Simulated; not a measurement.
# Graphene with a substitutional Mn in every 18 sites: bands and core levels, part 6 of 6

Aim: core-level components, unfolded bands and work function of graphene with a substitutional Mn in every 18 sites.

DFT, LDA, plane-wave PAW, default files, scalar-relativistic.

So far, work function, upper face (eV): step 2 (the plain sheet) 4.56; step 3 (relaxing the atoms) 3.65; step 4 (bands, DOS and potential) 3.65; step 6 (before relaxation) 3.85.

### Step 7. Constant-energy maps

Analysers record intensity over the zone at fixed energy, so the same weights are taken on a square grid of wave vectors.

input.yaml

```yaml
crystal:
  lattice:
    - [7.401, 0.0, 0.0]
    - [-3.7005, 6.4094540134, 0.0]
    - [0.0, 0.0, 14.6303606552]
  atoms:
    - { symbol: Mn, position: [0.5560446987, 0.1115276227, 0.5522545067], spin: 4.0 }
    - { symbol: C, position: [0.4381187089, 0.8757083853, 0.4868710858], spin: 0.3 }
    - { symbol: C, position: [0.1116765554, 0.2228207532, 0.4743082208] }
    - { symbol: C, position: [0.7917705588, 0.2293518837, 0.4868161358], spin: 0.3 }
    - { symbol: C, position: [0.5563852253, 0.7762160107, 0.4779446285], spin: 0.3 }
    - { symbol: C, position: [0.438109287, 0.2293472008, 0.4868331288], spin: 0.3 }
    - { symbol: C, position: [0.110389201, 0.8886589556, 0.4770537472] }
    - { symbol: C, position: [0.7787997225, 0.5570716135, 0.4770469003] }
    - { symbol: C, position: [0.2203589926, 0.7762169453, 0.4779455196], spin: 0.3 }
    - { symbol: C, position: [0.7787967784, 0.888657979, 0.4770517461] }
    - { symbol: C, position: [0.8912553239, 0.4471156033, 0.4779194341], spin: 0.3 }
    - { symbol: C, position: [0.8893295376, 0.7781307797, 0.4752539205] }
    - { symbol: C, position: [0.222663994, 0.4447986324, 0.4741250818] }
    - { symbol: C, position: [0.5563882831, 0.4471127545, 0.4779280791], spin: 0.3 }
    - { symbol: C, position: [0.4446380965, 0.5557916364, 0.4743176065] }
    - { symbol: C, position: [0.1116848632, 0.5557946579, 0.4743138747] }
    - { symbol: C, position: [0.2203508875, 0.1110694065, 0.4779292043], spin: 0.3 }
    - { symbol: C, position: [0.8912492086, 0.1110689646, 0.4779208404], spin: 0.3 }
magnetization:
  spin_polarized: true
kpoints:
  mp_grid: { grid: [6, 6, 1] }
scf:
  occupations: { method: fermi_dirac, width: 0.03 }
  n_extra_bands: 13
hamiltonian:
  xc: lda
  pseudopotentials: { kind: paw }
output:
  forces: true
  write_potential: true
  volumetric_format: []
  eigenstates:
    kpoints:
      - [-0.1473223, 0.2140255, 0.0]
      - [0.0674102, 0.1066594, 0.0]
      - [0.2821424, -0.0007067, 0.0]
      - [0.4968746, -0.1080728, 0.0]
      - [-0.2883932, -0.2154389, 0.0]
      - [-0.073661, -0.322805, 0.0]
      # [... 213 more points ...]
      - [-0.2147322, 0.1073661, 0.0]
      - [0.0, 0.0, 0.0]
    e_range: [-3.0, 1.5]
    unfold: { supercell_matrix: [[3, 0, 0], [0, 3, 0], [0, 0, 1]] }
efield:
  axis: 3
  dipole_correction: true
```

Launch:

```console
$ dft run input.yaml --threads 8 --pin off --max-ram 12288MiB --backend cpu --events-out ev --progress --plain --runs-dir out
```

Numbers of over 12 decimals in the logs are rounded to 6 here.

The program printed:

```text
[...]
Crystal: 18 atoms, lattice volume = 694.011 Å³
Basis set: ecut = 420 eV, 13645 PW (Γ)
Bands: 55, of which v1, the nominal top of the filled ones, is band 42 counted from 1 (41 counted from 0)
Symmetry: 1 space group operations
k-points: 20 of 36 (time reversal used)
[...]
Starting moments: Σ|m| = 6.7 μB on 10 of 18 sites
[...]
SCF iter   1: F=—  HF=-7899.131695 eV  |F-HF|=—  |Δ(HF+E_count)|=         —  Δρ=3.93e-2 (↑3.84e-2 ↓3.93e-2)  dr2=3.50e1  dr2_m=2.14e0  M=2.938 μB ∫|m|=3.307 μB  β_m=0.53  ethr=3.10e-3  p=0.000 e·Å  D=1.83e-8 V/Å  ΔV_dip=-0.00 eV  dr2_dipole=1.84e-1  V_vac-E_F(+/−)=5.68/5.68 eV  ⟨swp⟩=17.7  Hψ=14454  notcnv=0  defer=2
[...]
SCF iter  21: F=-7965.587099 eV  HF=-7965.587099 eV  |F-HF|=1.09e-11  |Δ(HF+E_count)|=  5.91e-11  Δρ=2.37e-8 (↑8.58e-9 ↓2.37e-8)  dr2=8.87e-12  dr2_m=6.08e-13  M=2.847 μB ∫|m|=3.321 μB  ethr=1.00e-12  p=0.244 e·Å  D=6.36e-2 V/Å  ΔV_dip=-0.93 eV  dr2_dipole=3.34e-14  V_vac-E_F(+/−)=3.65/4.58 eV  ⟨swp⟩=5.0  Hψ=9795  notcnv=0
SCF 1 converged in 21 iterations: F = -7965.587099 eV  dr2 = 8.87e-12
[...]
SCF converged after 21 iterations
[...]
Magnetization: 2.8469 μB (42.9234 up, 40.0766 down)
Absolute magnetization: 3.3211 μB (∫|ρ↑−ρ↓|, with the PAW one-centre terms)
[...]
Per-site moments (μB) at R_I (Å): [(1.928321, 0.737825), (-0.037643, 0.578957), (-0.00693864, 0.583212), (-0.037639, 0.578949), (0.021077, 0.578957), (-0.037639, 0.578945), (0.0072792, 0.584561), (0.00727654, 0.584558), (0.021076, 0.578959), (0.00727855, 0.584561), (0.021074, 0.578955), (0.00757867, 0.584558), (0.019683, 0.586878), (0.021076, 0.578964), (-0.00693739, 0.583210), (-0.0069376, 0.583205), (0.021072, 0.578945), (0.021072, 0.578949)]
Free energy (F): -7965.587099 eV
[...]
Internal energy: -7965.578357 eV  (E = F + TS)
E sigma→0 (E₀):  -7965.582728 eV
Entropy (-TS):   -0.008743 eV (-0.486 meV/atom)
Fermi energy:    -1.313891 eV
Dipole field:    D = 0.063554 V/Å  (p = 0.243750 e·Å, saw-weighted, corrected)
Work function:   Φ+ = 3.6539 eV   Φ− = 4.5837 eV
[...]
--- Forces (eV/Å), atoms counted from 1 ---
  atom   1  Mn    -0.00023037    -0.00059472    -0.00042530
  atom   2  C     -0.00024919    -0.00062071    -0.00224881
  atom   3  C     -0.00022986    -0.00046995    -0.00101766
  atom   4  C      0.00005266     0.00019562    -0.00107991
  atom   5  C     -0.00094342     0.00126835     0.00052377
  atom   6  C      0.00040803     0.00103006    -0.00132736
  atom   7  C     -0.00169395    -0.00087576     0.00171267
  atom   8  C      0.00007285     0.00227899     0.00139828
  atom   9  C      0.00124093     0.00164262     0.00037821
  atom  10  C      0.00195945    -0.00063738     0.00151509
  atom  11  C      0.00016443    -0.00234215     0.00058998
  atom  12  C     -0.00008816    -0.00003141    -0.00301687
  atom  13  C      0.00001749     0.00003861     0.00227718
  atom  14  C     -0.00022199    -0.00264317     0.00045136
  atom  15  C      0.00107572    -0.00026707    -0.00085307
  atom  16  C     -0.00109017    -0.00065587    -0.00083739
  atom  17  C      0.00138093     0.00117077     0.00038406
  atom  18  C     -0.00162791     0.00152048     0.00055281
  max |Σ_I F_I| component: 1.02e-3 eV/Å
--- Band table (eV; the first three rows and the last of 40) ---
  k-point 0 ↑: bands = [... 38 lower, -3.5051, -3.5050, -2.5743, -1.5744, -1.0396, -1.0394, -0.4279, 0.6393, ... 9 higher]
  k-point 1 ↑: bands = [... 38 lower, -3.5353, -3.5293, -2.6504, -2.1269, -1.3404, -0.4677, -0.0915, 0.4707, ... 9 higher]
  k-point 2 ↑: bands = [... 38 lower, -3.7326, -3.5512, -2.8703, -2.6796, -1.5830, 0.0584, 0.2131, 0.3618, ... 9 higher]
  k-point 19 ↓: bands = [... 38 lower, -3.7116, -2.8869, -1.1893, -1.0085, -0.3546, 0.1931, 0.9556, 1.0201, ... 9 higher]
```

Elapsed: 11 min, on 8 threads of Arm Neoverse N1, shared host; peak memory 7.8 GiB.

Numbers from this step:

```yaml
free_energy: -7965.5871 eV
energy_at_zero_smearing: -7965.5827 eV
smearing_term_ts: 0.008743 eV
fermi_energy: -1.314 eV
magnetization: 2.847 μB
absolute_magnetization: 3.321 μB
work_function_upper_face: 3.654 eV
work_function_lower_face: 4.584 eV
```

A(k, E = +0.00 eV), total over kx and ky. Zero: Fermi level; centre [0, 0, 0]; axes [1, 0, 0], [0, 1, 0].

Ten even steps from '_' (0.05 eV⁻¹) to '@' (2.80 eV⁻¹):
```
__..______..________..________..______..__
________..==....__......__....==..________
________..--@@..__________..@@--..________
________..::..____......____..::..________
....________________..________________....
..______________________________________..
____..__..______________________..__..____
____________..______________..____________
__________..__________________..__________
..--..______________..______________..--..
@@--..____________..__..____________..--@@
..--..______________..______________..--..
__________..__________________..__________
____________..______________..____________
____..__..______________________..__..____
..______________________________________..
....________________..________________....
________..::..____......____..::..________
________..--@@..__________..@@--..________
________..==....__......__....==..________
__..______..________..________..______..__
```
Columns: kx (Å⁻¹) from -1.82 to 1.82; rows upwards: ky (Å⁻¹) from -1.82 to 1.82.

A(k, E = -0.50 eV), total over kx and ky. Zero: Fermi level; centre [0, 0, 0]; axes [1, 0, 0], [0, 1, 0].

Values in eV⁻¹, 12 rows by 16 columns, each cell a mean:
```
0.028 0.032 0.055 0.113 0.104 0.071 0.056 0.042 0.042 0.056 0.071 0.104 0.113 0.055 0.032 0.028
0.036 0.037 0.053 0.175 0.454 0.178 0.099 0.079 0.079 0.099 0.178 0.454 0.175 0.053 0.037 0.036
0.031 0.038 0.058 0.111 0.086 0.061 0.047 0.038 0.038 0.047 0.061 0.086 0.111 0.058 0.038 0.031
0.035 0.056 0.077 0.072 0.038 0.037 0.035 0.031 0.031 0.035 0.037 0.038 0.072 0.077 0.056 0.035
0.059 0.094 0.089 0.041 0.050 0.032 0.046 0.051 0.051 0.046 0.032 0.050 0.041 0.089 0.094 0.059
0.206 0.201 0.071 0.040 0.032 0.043 0.050 0.047 0.047 0.050 0.043 0.032 0.040 0.071 0.201 0.206
0.206 0.201 0.071 0.040 0.032 0.043 0.050 0.047 0.047 0.050 0.043 0.032 0.040 0.071 0.201 0.206
0.059 0.094 0.089 0.041 0.050 0.032 0.046 0.051 0.051 0.046 0.032 0.050 0.041 0.089 0.094 0.059
0.035 0.056 0.077 0.072 0.038 0.037 0.035 0.031 0.031 0.035 0.037 0.038 0.072 0.077 0.056 0.035
0.031 0.038 0.058 0.111 0.086 0.061 0.047 0.038 0.038 0.047 0.061 0.086 0.111 0.058 0.038 0.031
0.036 0.037 0.053 0.175 0.454 0.178 0.099 0.079 0.079 0.099 0.178 0.454 0.175 0.053 0.037 0.036
0.028 0.032 0.055 0.113 0.104 0.071 0.056 0.042 0.042 0.056 0.071 0.104 0.113 0.055 0.032 0.028
```
Columns: kx (Å⁻¹) from -1.82 to 1.82; rows upwards: ky (Å⁻¹) from -1.82 to 1.82.

Levels are drawn here with a half width of 0.05 eV, so heights of A(k,E) don't compare between steps with other widths.

In the map at +0.00 eV the intensity peaks 1.63 Å⁻¹ from the map's centre (the map runs past the first zone), and 5 % of the points pass 30 % of that peak; the grid step of 0.18 Å⁻¹ is coarse against sharp contours.

### Step 8. Another try

In this try the input is made faulty on purpose, to show what that does.

This step: DFT, LDA, plane-wave PAW, default files, scalar-relativistic; changed: hamiltonian.hubbard = {"sites": [{"species": "C", "l": "f", "u_eff": 4.0}]}, scf.max_iter = 100.

Edit input.yaml of step 7 so:

```diff
@@ -30,3 +30,4 @@
   occupations: { method: fermi_dirac, width: 0.03 }
-  n_extra_bands: 13
+  n_extra_bands: 14
+  max_iter: 100
 hamiltonian:
@@ -34,2 +35,3 @@
   pseudopotentials: { kind: paw }
+  hubbard: { sites: [{ species: C, l: f, u_eff: 4.0 }] }
 output:
@@ -38,15 +40,11 @@
   volumetric_format: []
-  eigenstates:
-    kpoints:
-      - [-0.1473223, 0.2140255, 0.0]
-      - [0.0674102, 0.1066594, 0.0]
-      - [0.2821424, -0.0007067, 0.0]
-      - [0.4968746, -0.1080728, 0.0]
-      - [-0.2883932, -0.2154389, 0.0]
-      - [-0.073661, -0.322805, 0.0]
-      # [... 213 more points ...]
-      - [-0.2147322, 0.1073661, 0.0]
-      - [0.0, 0.0, 0.0]
-    e_range: [-3.0, 1.5]
-    unfold: { supercell_matrix: [[3, 0, 0], [0, 3, 0], [0, 0, 1]] }
+  dos:
+    projected:
+      site_lists:
+        centre: [0, 5, 1, 3]
+        next_shell: [13, 10, 4, 17, 16, 8, 7, 9, 6]
+        far: [2, 14, 12, 11, 15]
+    de: 0.05
+    e_range: [-30, 12]
+    method: { smearing: { sigma: 0.15, scheme: gaussian } }
 efield:
```

The program printed:

```text
Error: inconsistent input (hamiltonian.hubbard.sites[].l, hamiltonian.hubbard.sites[].shell): the file of C doesn't list 4f, and it can't be added: PBE doesn't bind the shell 4f of the free atom, whose level lies at +1.13 eV. Type an atom or ion with it (hamiltonian.pseudopotentials.projection_atoms), take another file or name another shell
```

Run time: 0.16 s. Hardware: 8 threads; peak memory 0.077 GiB.

The input was rejected at the start.

The program's message: “Error: inconsistent input (hamiltonian.hubbard.sites[].l, hamiltonian.hubbard.sites[].shell): the file of C doesn't list 4f, and it can't be added: PBE doesn't bind the shell 4f of the free atom, whos …”

The change that led to it: hamiltonian.hubbard.

### Step 9. Outcome

| Quantity | Value |
| --- | --- |
| work function | 3.65 eV (other face 4.58 eV) |
| change from the clean face | -0.90 eV |
| Mn 3d centre of the filled part above −10 eV, from the plotted curve, centre | -3.00 eV |
| C core shifts among the listed atoms, from the last listed one | -0.95 to +0.00 eV |

In words: The Fermi level of graphene with a substitutional Mn in every 18 sites lies 3.65 eV (other face 4.58 eV) below the vacuum, a change of -0.90 eV from the clean face. Core shifts: C -0.95 to +0.00 eV. Among the sites run, the most bound C 1s level is that of C16 (far), bonded to 3 C; the least bound, 0.95 eV shallower, that of C6 (centre), bonded to 2 C and 1 Mn. That is the order that electronegative neighbours give as a rule, though screening of the hole enters too. At 21.2 eV the valence spectrum has its highest listed peaks within 10.8 eV at 2.8 eV (C 2p), 3.4 eV (C 2p), 4.7 eV (C 2p), 6.2 eV (C 2p) and 8.9 eV (C 2p). At 1486.7 eV the valence spectrum has its highest listed peaks within 20.8 eV at 1.4 eV (Mn 3d), 2.2 eV (Mn 3d), 14.7 eV (C 2s), 16.6 eV (C 2s) and 17.5 eV (C 2s). The shell named is the one with most of the intensity, cross sections included, not always the one with most states there. In the main run, from 1486.7 eV towards hard X-rays the C 2s share grows by 11 points, as its cross section falls more slowly with photon energy than those of the shells it gains on. With the starting positions, the work function moves from 3.65 to 3.85 eV. The state is magnetic, reached from one typed start; no other magnetic start was tried.

[Logs are printed without paths, hosts, clocks, repeated set-up lines and the standing remarks that a program may print on its own settings, such as how far it seeks lower states.]

[Hosts, paths, dates, database ids (printed as entryN), source tags and the programs' standing remarks are cut or masked in the printed files.]

[Maps of the electrostatic potential energy from the program leave out the sawtooth potential of an applied field or a dipole correction, so their vacuum need not be flat; work functions include it.]
